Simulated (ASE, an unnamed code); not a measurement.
**What a run on twisted 2H-WTe2 alternating trilayer, 46.83° (171 atoms) costs**

How does the wall time for twisted 2H-WTe2 alternating trilayer, 46.83° (171 atoms) fall as threads are added?

Calculated with the unnamed code; Kohn-Sham DFT, PBE+D3(BJ), PAW (set soft_2), plane waves.

**1. Set-up**

The cell holds 171 atoms: 57 W and 114 Te. Its edges and angles: a = 15.343 Å, b = 15.343 Å, c = 32.000 Å, α = 90.0°, β = 90.0°, γ = 120.0°. It derives from Te2W (2H-WTe2). 2H-WTe2 (a = 3.52 Å) under 2H-WTe2 (a = 3.52 Å), alternating trilayer, commensurate cell of 19 unit cells a layer, twist 46.83 deg; facing planes 3.66, 3.48 Å apart; 14 Å of vacuum; layers as built, displaced by a Gaussian of 0.01 Å. Regions: layer 1, 57 atoms (19 W and 38 Te); layer 2, 57 atoms (19 W and 38 Te); layer 3, 57 atoms (19 W and 38 Te). Vacuum lies along c.

What the set-up can't give: Beside vacuum, support functions can miss their usual error bounds without a warning. Only the Γ point is sampled, in a cell whose shortest periodic width is 13 Å. No spin–orbit coupling is included, so levels derived from the heavy atoms are approximate.

**2. Plane waves, all threads**

The series starts on the most threads, and fewer follow.

Contents of input.yaml:

```yaml
crystal:
  lattice:
    - [15.3433, 0.0, 0.0]
    - [-7.67165, 13.28769, 0.0]
    - [0.0, 0.0, 32.0]
  atoms:
    - { symbol: W, position: [0.1773, 0.77224, 0.27571] }
    - { symbol: Te, position: [0.19254, 0.64921, 0.33185] }
    - { symbol: Te, position: [0.19241, 0.64818, 0.21852] }
    - { symbol: W, position: [0.2804, 0.03492, 0.27573] }
    - { symbol: Te, position: [0.29827, 0.91362, 0.33118] }
    - { symbol: Te, position: [0.29863, 0.91254, 0.21913] }
    - { symbol: W, position: [0.12105, 0.13873, 0.27533] }
    - { symbol: Te, position: [0.14012, 0.01704, 0.33134] }
    - { symbol: Te, position: [0.13961, 0.01754, 0.21926] }
    - { symbol: W, position: [0.22757, 0.40279, 0.2751] }
    - { symbol: Te, position: [0.24709, 0.28234, 0.33205] }
    - { symbol: Te, position: [0.24706, 0.28112, 0.21825] }
    - { symbol: W, position: [0.33376, 0.6666, 0.27537] }
    - { symbol: Te, position: [0.35174, 0.54566, 0.33248] }
    - { symbol: Te, position: [0.3506, 0.54351, 0.21895] }
    - { symbol: W, position: [0.43842, 0.92834, 0.27503] }
    - { symbol: Te, position: [0.45634, 0.8067, 0.33133] }
    - { symbol: Te, position: [0.4554, 0.8063, 0.219] }
    - { symbol: W, position: [0.38421, 0.29657, 0.27538] }
    - { symbol: Te, position: [0.40282, 0.17578, 0.33202] }
    - { symbol: Te, position: [0.40316, 0.17647, 0.21823] }
    - { symbol: W, position: [0.49171, 0.5615, 0.27545] }
    - { symbol: Te, position: [0.50904, 0.43799, 0.33141] }
    - { symbol: Te, position: [0.50972, 0.43828, 0.21926] }
    - { symbol: W, position: [0.59543, 0.82331, 0.27466] }
    - { symbol: Te, position: [0.6141, 0.70163, 0.3319] }
    - { symbol: Te, position: [0.61452, 0.70251, 0.21902] }
    - { symbol: W, position: [0.70334, 0.08839, 0.27546] }
    - { symbol: Te, position: [0.71838, 0.9655, 0.33186] }
    - { symbol: Te, position: [0.71905, 0.96515, 0.2187] }
    - { symbol: W, position: [0.54313, 0.1936, 0.27537] }
    - { symbol: Te, position: [0.56256, 0.07075, 0.33218] }
    [... 133 atom lines left out ...]
    - { symbol: W, position: [0.96519, 0.2451, 0.72462] }
    - { symbol: Te, position: [0.98224, 0.12356, 0.78143] }
    - { symbol: Te, position: [0.98161, 0.12159, 0.66856] }
    - { symbol: W, position: [0.07011, 0.50765, 0.72453] }
    - { symbol: Te, position: [0.0877, 0.38577, 0.78146] }
    - { symbol: Te, position: [0.08802, 0.38646, 0.66793] }
kpoints:
  mp_grid: { grid: [1, 1, 1] }
hamiltonian:
  xc: pbe
  dispersion: d3bj
scf:
  occupations: { method: gaussian, width: 0.025 }
output:
  forces: true
```

The run is started by

```
$ dft run input.yaml --threads 56 --pin off --max-ram 81920MiB --backend cpu --events-out ev --progress --plain --runs-dir out
```

Numbers of over 12 decimals in the logs are rounded to 6 here.

Log:

```text
Engine: dft, aarch64-unknown-linux-gnu
Pseudopotentials: kind: paw
Pseudopotential: W, paw, valence charge 14, recommended cutoff 420 eV (normal), W.paw
Pseudopotential: Te, paw, valence charge 16, recommended cutoff 420 eV (normal), Te.paw
[... 5 lines on functional and potentials left out ...]
Crystal: 171 atoms, lattice volume = 6524.064 Å³
Basis set: ecut = 420 eV, 127691 PW (Γ), exchange–correlation on 216×216×432 points (8 copies of the dense FFT grid, shifted against one another)
Bands: 1482, of which v1, the nominal top of the filled ones, is band 1311 counted from 1 (1310 counted from 0)
Symmetry: 1 space group operations
Space group: P1 (ITA 1), of the structure as read, at distance tolerance 1.9e-4 Å
k-points: 1
[... 5 lines on functional and potentials left out ...]
Initial density: superposition of atomic densities (neutral atoms: chi_scale 0, normalization atom), corrected by the library's trained network
Initial wavefunctions: pseudopotential atomic-orbital guess
Functional: x = pbe(κ = 0.804, μ = 0.219515), c = pbe(β = 0.066725)
SCF iter   1: F=—  HF=-1387738.107872 eV  |F-HF|=—  |Δ(HF+E_count)|=         —  Δρ=3.46e-3  dr2=1.50e0  ethr=1.77e-3  ⟨swp⟩=8.0  Hψ=6083  notcnv=0
preconditioner: auto → Resta (q_TF=auto, 2.344 Å⁻¹)  ε∞=5.7  [insulator: Δε(μ)=1.381 eV  Ē_g=6.808 eV  σ=0.025 eV  W_gap=1.00  n_scr=1426 (ndim 8)  ℏωp=14.7 eV  f_vac=0.338  D(μ)=0.00/eV (n_scr^D=0)  ε∞_Penn≈5.7  vacuum switching on, ρ_ref=3.4e-3 e/Å³]
SCF iter   2: F=—  HF=-1387738.201208 eV  |F-HF|=—  |Δ(HF+E_count)|=   9.33e-2  Δρ=1.99e-3  dr2=2.43e-1  ethr=5.72e-5  ⟨swp⟩=3.0  Hψ=2319  notcnv=0  defer=142
SCF iter   3: F=—  HF=-1387738.276892 eV  |F-HF|=—  |Δ(HF+E_count)|=   7.57e-2  Δρ=1.12e-3  dr2=7.64e-2  ethr=9.26e-6  ⟨swp⟩=2.0  Hψ=1723  notcnv=0  defer=142
SCF iter   4: F=—  HF=-1387738.323773 eV  |F-HF|=—  |Δ(HF+E_count)|=   4.69e-2  Δρ=5.42e-4  dr2=9.51e-2  ethr=2.91e-6  ⟨swp⟩=2.0  Hψ=1882  notcnv=0  defer=142
SCF iter   5: F=—  HF=-1387738.316878 eV  |F-HF|=—  |Δ(HF+E_count)|=   6.89e-3  Δρ=1.39e-4  dr2=2.64e-3  ethr=2.91e-6  ⟨swp⟩=2.0  Hψ=1730  notcnv=0  defer=142
SCF iter   6: F=—  HF=-1387738.317784 eV  |F-HF|=—  |Δ(HF+E_count)|=   9.06e-4  Δρ=8.07e-5  dr2=1.63e-3  ethr=1.01e-7  ⟨swp⟩=3.0  Hψ=2103  notcnv=0  defer=142
SCF iter   7: F=—  HF=-1387738.317717 eV  |F-HF|=—  |Δ(HF+E_count)|=   6.69e-5  Δρ=3.97e-5  dr2=3.83e-4  ethr=6.20e-8  ⟨swp⟩=2.0  Hψ=1739  notcnv=0  defer=142
SCF iter   8: F=—  HF=-1387738.317762 eV  |F-HF|=—  |Δ(HF+E_count)|=   4.52e-5  Δρ=2.24e-5  dr2=1.09e-4  ethr=1.46e-8  ⟨swp⟩=2.0  Hψ=1739  notcnv=0  defer=142
SCF iter   9: F=—  HF=-1387738.320409 eV  |F-HF|=—  |Δ(HF+E_count)|=   2.65e-3  Δρ=1.06e-5  dr2=2.03e-5  ethr=4.14e-9  ⟨swp⟩=2.0  Hψ=1941  notcnv=0  defer=142
SCF iter  10: F=—  HF=-1387738.321001 eV  |F-HF|=—  |Δ(HF+E_count)|=   5.92e-4  Δρ=4.18e-6  dr2=2.67e-6  ethr=7.73e-10  ⟨swp⟩=2.0  Hψ=1853  notcnv=0  defer=142
SCF iter  11: F=—  HF=-1387738.321003 eV  |F-HF|=—  |Δ(HF+E_count)|=   1.20e-6  Δρ=4.50e-6  dr2=5.23e-6  ethr=1.02e-10  ⟨swp⟩=3.0  Hψ=2754  notcnv=0  defer=142
SCF iter  12: F=—  HF=-1387738.321002 eV  |F-HF|=—  |Δ(HF+E_count)|=   6.81e-7  Δρ=1.17e-6  dr2=1.62e-7  ethr=1.02e-10  ⟨swp⟩=2.0  Hψ=1739  notcnv=0  defer=142
SCF iter  13: F=-1387738.321002 eV  HF=-1387738.321002 eV  |F-HF|=7.29e-8  |Δ(HF+E_count)|=   3.66e-7  Δρ=6.40e-7  dr2=4.82e-8  ethr=3.81e-12  ⟨swp⟩=4.0  Hψ=3372  notcnv=0
SCF 1 converged in 13 iterations: F = -1387738.321002 eV  dr2 = 4.82e-8
  greatest PAW one-centre occupation: 0.999 electrons in one spin orbital (limit 2), on the W atom at site 30 (counted from 0), in its partial waves of l = 0
SCF converged after 13 iterations
Free energy (F): -1387738.321002 eV
Harris-Foulkes:  -1387738.321002 eV  (|F-HF|=7.29e-8)
Internal energy: -1387738.321002 eV  (E = F + TS)
E sigma→0 (E₀):  -1387738.321002 eV
Fermi energy:    7.484935 eV
--- Per-component energies (eV) ---
  E_band       = -50068.626797
  E_kinetic    = 46383.292095
  E_local      = -2112704.040964  (includes V_loc(G=0)·N_el)
  E_nonlocal   = -35239.111633
  E_hartree    = 1063788.394491
  E_xc         = -29418.576060
  E_vxc        = -25535.272614  (∫ρ·V_xc dr)
  E_paw        = -1019642.769624  (= ΣΔE_a)
  E_vpaw       = -50550.114245  (= ΣTr[D̂ρ^β])
  E_aug_tail   = -0.022478  (compensation charges beyond the density's cutoff)
  E_ewald      = 699175.394280
  E_disp       = -80.881109  (pairwise vdW)
  E_smearing   = -0.000000  (= −TS)
  E_closure    = -0.000000  (closes the sum)
  Σ components = -1387738.321002   (vs F -1387738.321002, Δ=0.00e0)
--- Forces (eV/Å), atoms counted from 1 ---
  atom   1  W     -0.64871835    -0.15404404    -0.26660782
  atom   2  Te     0.23795893     0.03048267     0.23932597
  atom   3  Te     0.04293000     0.09387995     0.01190493
  atom   4  W      0.03183693     0.32530633    -0.51715955
  atom   5  Te     0.27041298    -0.08136848     0.41312711
  atom   6  Te    -0.05678626    -0.01805915    -0.25944032
  atom   7  W      0.25547953     0.63345531     0.11750851
  atom   8  Te    -0.11016155     0.00970515     0.26917493
  atom   9  Te     0.10732851    -0.07669301    -0.29919021
  atom  10  W      0.18744649     0.20515367     0.18191505
  atom  11  Te    -0.30788573    -0.29492372     0.03680055
  atom  12  Te    -0.27803095    -0.20150181     0.05841765
  atom  13  W     -0.25108326    -0.08229154    -0.02922004
  atom  14  Te     0.04312824    -0.24672697    -0.00839064
[...]
atom 170  Te     0.07310044    -0.03020933    -0.03162518
  atom 171  Te    -0.00804694    -0.13233599    -0.19806149
  max |Σ_I F_I| component: 4.74e-5 eV/Å
```

Wall time 81 s (56 threads of Arm Neoverse N1, host not shared); peak memory 18 GiB; 70 min of CPU time.

Numbers from this run:

```yaml
free_energy: -1387738.3210 eV
free_energy_per_atom: -8115.4288 eV/atom
scf_cycles: 13
r_m_s_force_component: 0.1814 eV/Å
longest_force: 0.7788 eV/Å
fermi_energy: 7.485 eV
```

The r.m.s. force component of 0.18 eV/Å sets the scale for the differences below.

**3. Plane waves, 32 threads**

The same input is run on another number of threads.

input.yaml is that of step 2.

The run is started by

```
$ dft run input.yaml --threads 32 --pin off --max-ram 81920MiB --backend cpu --events-out ev --progress --plain --runs-dir out
```

Log:

```text
[...]
Crystal: 171 atoms, lattice volume = 6524.064 Å³
Basis set: ecut = 420 eV, 127691 PW (Γ), exchange–correlation on 216×216×432 points (8 copies of the dense FFT grid, shifted against one another)
Bands: 1482, of which v1, the nominal top of the filled ones, is band 1311 counted from 1 (1310 counted from 0)
Symmetry: 1 space group operations
[...]
k-points: 1
[...]
SCF iter   1: F=—  HF=-1387738.107872 eV  |F-HF|=—  |Δ(HF+E_count)|=         —  Δρ=3.46e-3  dr2=1.50e0  ethr=1.77e-3  ⟨swp⟩=8.0  Hψ=6083  notcnv=0
[...]
SCF iter  12: F=—  HF=-1387738.321002 eV  |F-HF|=—  |Δ(HF+E_count)|=   6.80e-7  Δρ=1.17e-6  dr2=1.62e-7  ethr=1.02e-10  ⟨swp⟩=2.0  Hψ=1739  notcnv=0  defer=142
SCF iter  13: F=-1387738.321002 eV  HF=-1387738.321002 eV  |F-HF|=7.68e-8  |Δ(HF+E_count)|=   3.65e-7  Δρ=6.41e-7  dr2=4.82e-8  ethr=3.81e-12  ⟨swp⟩=4.0  Hψ=3372  notcnv=0
SCF 1 converged in 13 iterations: F = -1387738.321002 eV  dr2 = 4.82e-8
[...]
SCF converged after 13 iterations
Free energy (F): -1387738.321002 eV
[...]
Internal energy: -1387738.321002 eV  (E = F + TS)
E sigma→0 (E₀):  -1387738.321002 eV
Fermi energy:    7.484935 eV
[...]
Σ components = -1387738.321002   (vs F -1387738.321002, Δ=0.00e0)
--- Forces (eV/Å), atoms counted from 1 ---
  atom   1  W     -0.64871822    -0.15404398    -0.26660777
  atom   2  Te     0.23795893     0.03048265     0.23932596
  atom   3  Te     0.04292999     0.09387992     0.01190493
  atom   4  W      0.03183690     0.32530636    -0.51715958
[...]
atom 171  Te    -0.00804695    -0.13233602    -0.19806144
  max |Σ_I F_I| component: 4.69e-5 eV/Å
```

Elapsed: 2.1 min, on 32 threads; peak memory 18 GiB; 64 min of CPU time.

On 32 threads the run takes 1.53 times as long as on 56, with the same forces.

**4. Plane waves, 16 threads**

The same input is run on another number of threads.

input.yaml is that of step 3.

The run is started by

```
$ dft run input.yaml --threads 16 --pin off --max-ram 81920MiB --backend cpu --events-out ev --progress --plain --runs-dir out
```

Run time: 3.8 min. Hardware: 16 threads; peak memory 17 GiB.

It converged in 13 SCF cycles; the log is left out.

On 16 threads the run takes 2.82 times as long as on 56, with the same forces.

**5. Plane waves, 8 threads**

The same input is run on another number of threads.

input.yaml is that of step 4.

The run is started by

```
$ dft run input.yaml --threads 8 --pin off --max-ram 81920MiB --backend cpu --events-out ev --progress --plain --runs-dir out
```

Log:

```text
[...]
Crystal: 171 atoms, lattice volume = 6524.064 Å³
Basis set: ecut = 420 eV, 127691 PW (Γ), exchange–correlation on 216×216×432 points (8 copies of the dense FFT grid, shifted against one another)
Bands: 1482, of which v1, the nominal top of the filled ones, is band 1311 counted from 1 (1310 counted from 0)
Symmetry: 1 space group operations
[...]
k-points: 1
[...]
SCF iter   1: F=—  HF=-1387738.107873 eV  |F-HF|=—  |Δ(HF+E_count)|=         —  Δρ=3.46e-3  dr2=1.50e0  ethr=1.77e-3  ⟨swp⟩=8.0  Hψ=6083  notcnv=0
[...]
SCF iter  12: F=—  HF=-1387738.321002 eV  |F-HF|=—  |Δ(HF+E_count)|=   6.79e-7  Δρ=1.17e-6  dr2=1.62e-7  ethr=1.02e-10  ⟨swp⟩=2.0  Hψ=1739  notcnv=0  defer=142
SCF iter  13: F=-1387738.321002 eV  HF=-1387738.321002 eV  |F-HF|=7.50e-8  |Δ(HF+E_count)|=   3.63e-7  Δρ=6.40e-7  dr2=4.82e-8  ethr=3.81e-12  ⟨swp⟩=4.0  Hψ=3372  notcnv=0
SCF 1 converged in 13 iterations: F = -1387738.321002 eV  dr2 = 4.82e-8
[...]
SCF converged after 13 iterations
Free energy (F): -1387738.321002 eV
[...]
Internal energy: -1387738.321002 eV  (E = F + TS)
E sigma→0 (E₀):  -1387738.321002 eV
Fermi energy:    7.484935 eV
[...]
Σ components = -1387738.321002   (vs F -1387738.321002, Δ=0.00e0)
--- Forces (eV/Å), atoms counted from 1 ---
  atom   1  W     -0.64871827    -0.15404397    -0.26660776
  atom   2  Te     0.23795890     0.03048260     0.23932601
  atom   3  Te     0.04292996     0.09387989     0.01190487
  atom   4  W      0.03183689     0.32530635    -0.51715955
[...]
atom 171  Te    -0.00804690    -0.13233601    -0.19806142
  max |Σ_I F_I| component: 4.70e-5 eV/Å
```

Elapsed: 7.4 min, on 8 threads; peak memory 17 GiB.

On 8 threads the run takes 5.45 times as long as on 56, with the same forces.

[end of part 1 of 2]

[Logs are printed without paths, hosts, clocks, repeated set-up lines and the standing remarks that a program may print on its own settings, such as how far it seeks lower states.]

[Hosts, paths, dates, database ids (printed as entryN), source tags and the programs' standing remarks are cut or masked in the printed files.]
